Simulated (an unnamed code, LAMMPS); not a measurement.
# Glassy 46SiO2-16Al2O3-16BaO-16Li2O-5Sc2O3 (mol %) (121 atoms): cheaper and dearer calculations compared, part 2 of 2

One fixed geometry of glassy 46SiO2-16Al2O3-16BaO-16Li2O-5Sc2O3 (mol %) (121 atoms) is solved on a ladder of settings. A setting counts as converged where the r.m.s. difference of forces stays under 1 % of the r.m.s. force.

unnamed code; Kohn-Sham DFT, PBE, PAW (set soft_2), plane waves.

The cell: 17 Si, 12 Al, 6 Ba, 12 Li, 4 Sc and 70 O. The quench rate of 100 K/ps is orders of magnitude faster than experiment. The starting topology of bonds comes from the classical model. The Brillouin zone is sampled at Γ only, in a cell whose shortest periodic width is 11 Å. Spin–orbit coupling is left out.

So far. Step 7 (Cutoff 500 eV): Forces differ from the reference by 0.56 meV/Å r.m.s., 0.065 % of their size, well within a tolerance of 1 %; the energy by -3.0 meV/atom. Step 8 (With scf.convergence.dr2_threshold = 1e-08 and …): Forces differ from the reference by 0.009 meV/Å r.m.s., 0.001 % of their size, well within a tolerance of 1 %.

**10. The reference in detail**

With the settings judged, the reference run is read for its physics.

Length of the force by element:

```tsv
element	coordination	atoms	mean length of the force (eV/Å)	spread	least	most
Al	all	12	0.966	0.322	0.524	1.55
Ba	all	6	0.544	0.175	0.370	0.845
Li	all	12	0.456	0.208	0.0639	0.865
O	all	70	1.63	0.64	0.221	3.31
Sc	all	4	1.05	0.240	0.694	1.29
Si	all	17	1.20	0.542	0.0485	2.39
```

Löwdin charges by element (they lack the spilled electrons, 0.062 e an atom on average):

```tsv
element	coordination	atoms	mean charge (e)	spread	least	most
Al	all	12	1.25	0.0645	1.14	1.34
Ba	all	6	1.93	0.0243	1.89	1.96
Li	all	12	0.779	0.014	0.759	0.808
O	all	70	-0.886	0.0675	-1.08	-0.780
Sc	all	4	1.27	0.0251	1.24	1.31
Si	all	17	1.68	0.0392	1.61	1.75
```

Density of states as counts of states in windows of 1 eV (from the Fermi level), total and the larger projections:

```tsv
from (eV)	to (eV)	total	O p	Sc d	Ba p
-18	-17	7.0	0.0	0.1	0.0
-17	-16	0.3	0.0	0.0	0.0
-16	-14	0.0	0.0	0.0	0.0
-14	-13	23.3	0.7	0.0	21.9
-13	-12	12.7	0.4	0.0	11.9
-12	-11	0.0	0.0	0.0	0.0
-11	-10	13.9	9.4	0.0	0.1
-10	-9	10.4	7.3	0.0	0.0
-9	-8	21.6	16.2	0.0	0.1
-8	-7	35.1	27.1	0.3	0.1
-7	-6	47.9	38.1	0.8	0.1
-6	-5	70.2	59.9	1.2	0.3
-5	-4	85.1	77.1	1.4	0.3
-4	-3	86.8	81.4	0.9	0.3
-3	-2	45.0	42.8	0.3	0.1
-2	-1	4.0	3.8	0.0	0.0
-1	1	0.0	0.0	0.0	0.0
1	2	5.7	0.4	3.9	0.0
2	3	22.0	1.8	15.3	0.0
3	4	35.9	2.4	7.3	0.0
4	5	38.9	2.8	4.4	0.1
```

Between -26 and -18 eV lie 133 more states.

The stored curve holds about 596 of the 664 electrons; the rest, give or take the few that broadening carries across the Fermi level, lie in deeper levels below its range.

Not all projections were asked for or kept, so they needn't add up to the total.

The levels nearest the highest filled one (over half full), pooled over k-points and spins:

```tsv
level less the highest filled one (eV)	occupation
-0.744	2
-0.691	2
-0.649	2
-0.578	2
-0.382	2
0	2
3.05	0
3.26	0
3.47	0
3.62	0
3.73	0
3.80	0
```

Electrostatic potential energy in the ac plane at fractional y = 0.251, with atoms of Si and Al and Li and Sc and O within 0.2 Å of it. With pseudopotentials it is smooth inside the atoms' cores, unlike the true potential.

Ten even steps from '_' (-36 eV) to '@' (11 eV), each cell a mean:
```
@@@@@@%%##%%@@@@%%++--++##%%@@@@@@@@@@%%%%%%@@@@@@@@@@@@@@@@@@@@
@@@@%%++--==##@@**____::%%@@@@@@@@@@@@@@@@@@@@@@@@@@@@%%%%@@@@@@
@@@@%%++--==##@@##--::++@@@@@@@@@@@@@@@@@@@@@@@@@@%%%%%%%%%%@@@@
@@@@@@%%####%%@@@@%%%%%%##%%%%@@@@@@%%****%%@@@@%%%%######%%@@@@
@@@@@@@@@@@@@@@@@@%%**==::--**%%@@@@++....**%%%%%%%%%%##%%%%@@@@
@@%%##%%%%%%####%%##==______--##@@@@##====####%%%%%%%%%%%%@@@@@@
%%++::::++==..::**##==______--##@@@@@@@@%%%%%%%%%%@@@@@@@@@@@@@@
**..____..==::--##%%##++==++##%%@@@@@@@@@@@@@@@@@@@@@@@@@@@@@@@@
##--____::##%%%%@@@@@@%%%%##**%%@@@@@@@@@@@@@@@@@@@@@@@@@@@@@@%%
%%##++++##%%@@@@@@@@@@@@**..__--@@@@@@@@@@@@@@@@@@@@@@@@@@@@@@@@
%%%%%%%%@@@@@@@@@@@@@@%%**..__--@@@@@@@@@@@@@@@@@@@@@@@@@@@@@@@@
**##%%@@@@@@@@@@@@@@%%####****%%@@@@@@@@@@@@%%%%@@@@@@@@@@@@%%**
::++%%@@@@@@@@%%++==**######%%@@@@@@@@@@%%%%%%%%%%@@@@@@@@%%++::
==**%%@@@@@@@@==____::##%%%%@@@@@@@@@@@@%%%%##%%%%@@@@@@@@@@##==
%%%%@@@@@@@@@@**....++@@@@@@@@@@@@@@@@@@%%%%%%%%%%@@@@@@@@@@%%%%
%%++--==####******##@@@@@@@@@@@@@@@@@@@@@@@@@@@@@@@@@@@@@@@@@@@@
%%::____==**++++++##@@@@@@@@@@@@@@@@@@@@@@@@@@@@@@@@@@%%%%%%%%@@
@@**--==##**++++++##@@@@@@@@@@@@@@@@@@**==**@@@@@@@@@@%%##**##%%
@@@@@@@@%%##****++++##@@@@@@@@@@@@@@@@==::==@@@@@@@@@@%%####%%@@
@@@@@@@@@@@@@@##..__..%%@@@@@@@@@@@@@@##**##@@@@@@@@@@@@@@@@@@@@
@@@@@@@@@@@@@@%%--__::**##%%@@@@@@%%##++++++##%%@@@@@@@@@@@@@@@@
@@@@@@@@@@@@@@@@%%**::....==####%%##++**##**++%%@@@@@@@@@@@@@@@@
@@@@%%%%@@@@@@@@%%++______::**++**##++**##****%%@@@@@@@@@@@@@@@@
@@@@@@@@@@@@@@@@%%**::____==##%%%%%%##**++**##@@@@@@@@@@@@@@@@@@
```
Columns run along a (11.4 Å; values clipped at the 3rd and 97th percentile), rows up along c (11.4 Å). Atoms in or near the plane, at fractional coordinates: Si at (0.36, 0.05), Al at (0.63, 0.08), Li at (0.99, 0.46), Li at (0.14, 0.91), Sc at (0.38, 0.74), O at (0.44, 0.57), O at (0.31, 0.92), O at (0.08, 0.30), O at (0.28, 0.42).

Valence density in the ac plane at fractional y = 0.251, with atoms of Si and Al and Li and Sc and O within 0.2 Å of it. It is the smooth field of the valence electrons, not physical close to the nuclei.

Ten steps, logarithmic in the rise over the least value, from '0' (0.0 e/Å³) to '9' (6.5 e/Å³), each cell a mean:
```
01123213578643222111111100000000
00158734699852100001110000111000
11158733588742000123321112232110
22223212345432101356653222333212
44321222224676412478864222333223
44333465436999732367764211221113
34335788646999621234432211100012
44235788643566421111112222100123
55334455321346653100013343100134
54332221111369984200013443100134
33211000112469984200012222100112
42100012333356653100011111110014
95100135776433321000122221121159
74111147998532110001123222222247
23442246887421000001122211222112
47875334554210000011111111111112
58997422222100000123432100001112
46875322333100000246764200002322
23443234676310000257875210001211
11111136898531001235653200000111
01111125898632222223332210000000
01222113566434555431112221000000
12332111233224666531112221000000
01222111345434455322122211000000
```
Columns run along a (11.4 Å), rows up along c (11.4 Å). Atoms in or near the plane, at fractional coordinates: Si at (0.36, 0.05), Al at (0.63, 0.08), Li at (0.99, 0.46), Li at (0.14, 0.91), Sc at (0.38, 0.74), O at (0.44, 0.57), O at (0.31, 0.92), O at (0.08, 0.30), O at (0.28, 0.42).

Mean Löwdin charges: Al +1.25, Ba +1.93, Li +0.78, O -0.89, Sc +1.27, Si +1.68 e (they miss 1.1 % of the electrons, so they add up to more than the cell's charge). The largest share in the top eV of filled states is O p (97 % of the projected weight), and in the lowest eV of empty states Sc d (78 % of the projected weight).

**11. Distances and neighbours**

These statistics describe the geometry on which the runs were made.

Density 3.33 g/cm³, 12.38 Å³ an atom.

Pair distribution functions g(r), in bins of 0.2 Å:

```tsv
r (Å)	total	O-O	O-Si	O-Al	O-Li	O-Ba	O-Sc
1.50	1.12	0.00	6.90	0.00	0.00	0.00	0.00
1.70	2.12	0.00	6.40	9.43	0.00	0.00	0.00
1.90	0.47	0.00	0.00	1.68	2.40	0.00	0.00
2.10	0.94	0.00	0.00	0.15	4.96	0.00	8.80
2.30	0.12	0.00	0.00	0.00	0.52	0.00	1.25
2.50	0.74	1.86	0.00	0.11	0.33	0.21	0.00
2.70	1.36	3.08	0.00	0.09	0.39	2.13	0.29
2.90	1.09	1.76	0.12	0.32	0.43	3.75	0.24
3.10	1.09	1.07	0.36	0.31	0.73	1.50	0.22
3.30	1.07	0.83	0.55	0.79	1.30	0.91	0.20
3.50	0.91	0.78	1.27	0.99	0.69	0.60	0.17
3.70	1.01	0.71	1.46	1.25	0.93	0.94	1.10
3.90	0.96	0.61	1.72	1.17	1.31	0.56	0.85
4.10	1.18	0.74	1.91	1.60	1.43	1.27	1.91
4.30	1.00	0.53	1.50	1.73	1.57	0.61	1.71
4.50	0.97	0.67	0.97	1.20	1.05	0.98	1.68
4.70	0.94	1.17	0.64	0.74	1.00	1.04	1.35
4.90	1.02	1.45	0.68	0.83	0.65	1.23	1.05
5.10	1.03	1.57	0.47	0.60	0.79	1.32	0.74
5.30	1.06	1.33	0.70	0.75	0.84	1.37	0.84
5.50	0.96	0.99	0.93	0.94	0.96	1.03	0.29
```

Bonds by pair of elements; cutoffs follow the first minimum of g(r), held within bounds set by covalent radii, and pairs that aren't listed don't count as bonded:

```tsv
pair A-B	cutoff (Å)	bonds	mean length (Å)	spread (Å)	shortest (Å)	B about A	A about B
O-Si	2.08	68	1.60	0.03	1.54	0.971	4
O-Al	2.19	48	1.75	0.051	1.63	0.686	4
O-Li	2.48	47	2.07	0.108	1.92	0.671	3.92
O-Ba	3.29	47	2.91	0.167	2.58	0.671	7.83
O-Sc	2.76	22	2.15	0.147	2.04	0.314	5.5
```

The cutoff for O-Ba falls short of the minimum of g(r), so counts run low and odd coordinations can be artefacts.

How many atoms have how many bonded neighbours:

```tsv
element	mean	2	3	4	5	6	8	9
Al	4	0	0	12	0	0	0	0
Ba	7.83	0	0	0	0	1	4	1
Li	3.92	0	2	9	1	0	0	0
O	3.31	11	30	25	4	0	0	0
Sc	5.5	0	0	0	2	2	0	0
Si	4	0	0	17	0	0	0	0
```

Oxygen atoms by the number of network formers (Si, P, Ge, B, Al, As, Ga) bound to them:

```tsv
network formers bound to O	O atoms	per cent
0	1	1.4
1	23	32.9
2	45	64.3
3	1	1.4
```

Network units: each former by its oxygen neighbours and how many of them bridge to another former:

```tsv
former	O neighbours	bridging O	atoms
Si	4	1	1
Si	4	2	4
Si	4	3	8
Si	4	4	4
Al	4	2	1
Al	4	3	2
Al	4	4	9
```

Rings of the network by King's shortest-path rule, up to 12 atoms, one path for each pair of neighbours; H, halogens, alkali and alkaline-earth atoms are left out, and the last column divides by all other atoms, bonded or not:

```tsv
ring size (atoms)	rings	per network atom
4	4	0.039
6	6	0.058
8	18	0.175
10	19	0.184
12	15	0.146
```

Counting bonds to Si and Al alone, not to Sc, 64 % of the oxygens join two of these atoms and 33 % one; 1 % join three; 1 % join none. The commonest Si unit has 4 oxygens, 3 of them shared with other formers (8 of 17 atoms). Rings of 10 atoms are the most common (31 % of those counted); sizes run from 4 to 12, where the search stops.

A closer look about Si14, picked at random: 11 atoms, nearest first, numbered in the order of the input, with positions taken from that point.

```tsv
atom	x	y	z	distance (Å)	bonds	Löwdin charge (e)	Fx	Fy	Fz (eV/Å)
Si14	0.00	0.00	0.00	0.00	4	1.72	-0.43	-1.48	0.03
O87	-1.05	0.97	-0.66	1.58	3	-0.89	-1.13	1.26	-0.54
O56	0.81	0.81	1.10	1.59	2	-0.82	0.74	0.73	1.23
O107	0.97	-0.64	-1.16	1.64	3	-0.83	1.04	0.90	-0.25
O68	-0.77	-1.36	0.52	1.64	2	-0.80	0.21	0.02	0.08
Si10	1.12	-2.12	-1.84	3.02	4	1.68	-0.98	0.00	0.12
Al20	-1.74	1.42	-2.23	3.16	4	1.31	0.85	-0.24	-0.55
O54	-1.82	0.55	2.60	3.22	3	-0.78	2.12	-0.79	1.05
Sc48	0.19	1.04	3.06	3.23	6	1.31	0.42	0.59	-0.63
Li46	-1.66	2.79	-0.04	3.25	4	0.81	0.02	-0.20	0.24
Si11	-1.57	-2.64	1.07	3.25	4	1.70	0.04	0.53	-0.82
```

The column of bonds counts only the pairs O-Si within 2.08 Å, O-Al within 2.19 Å, O-Li within 2.48 Å, O-Ba within 3.29 Å, O-Sc within 2.76 Å; other neighbours, such as metal atoms beside each other in a compound, aren't counted, and periodic images can show an atom twice.

**12. Results**

```json
{"free energy per atom": "-858.1276 eV/atom", "pressure": "7.228 GPa", "r.m.s. force component": "0.8572 eV/Å", "gap (highest filled to lowest empty level)": "3.048 eV", "wall time of the 6 DFT runs": "2.4 min"}
```

In words: Tightening the reference moves its forces by 0.065 % with a cutoff of 500 eV, within the tolerance. No finished run tests a denser k-mesh on its own, so convergence there is open. Of the other numerical variants, scf.convergence.dr2_threshold = 1e-08 and scf.n_extra_bands = 4 (0.001 %) stays within 1 % of the reference. Among the changes of functional, dispersion, potentials or spin set against this reference that can be judged, dispersion D4 moves the forces most, by 11 meV/Å r.m.s. (1.3 %). Left aside here: spin polarised (0.016 meV/Å).

The highest filled and lowest empty levels differ by 3.05 eV (at Γ alone); a semilocal functional tends to put such gaps too low. In a disordered cell it changes from sample to sample, and tail or defect levels can set it.

What to keep in mind: The geometry was minimised with a classical potential after classical dynamics and isn't relaxed at this level: its force components are 0.86 eV/Å r.m.s. The pressure of 7.2 GPa belongs to a cell and atoms that aren't relaxed at this level.

Measured cost of this study's runs, whether or not they are used above (Ba6Li12Sc4Al12Si17O70, 121 atoms), on shared hosts:

| program | run | level | k-mesh | cutoff | hardware | runs | wall time |
| --- | --- | --- | --- | --- | --- | --- | --- |
| unnamed code | SCF and DOS | PBE | 1×1×1 | 420 eV | 8 threads of Arm Neoverse V2 | 2 | 13 to 16 s each |
| unnamed code | SCF and DOS | PBE | 1×1×1 | 930 eV | 8 threads of Arm Neoverse V2 | 1 | 55 s |
| unnamed code | SCF and DOS | PBE, spin-polarised | 1×1×1 | 420 eV | 8 threads of Arm Neoverse V2 | 1 | 26 s |
| unnamed code | SCF and DOS | PBE+D4 | 1×1×1 | 420 eV | 8 threads of Arm Neoverse V2 | 1 | 16 s |
| unnamed code | SCF and DOS | PBE | 1×1×1 | 500 eV | 8 threads of Arm Neoverse V2 | 1 | 19 s |

[Logs are printed without paths, hosts, clocks, repeated set-up lines and the standing remarks that a program may print on its own settings, such as how far it seeks lower states.]

[Hosts, paths, dates, database ids (printed as entryN), source tags and the programs' standing remarks are cut or masked in the printed files.]
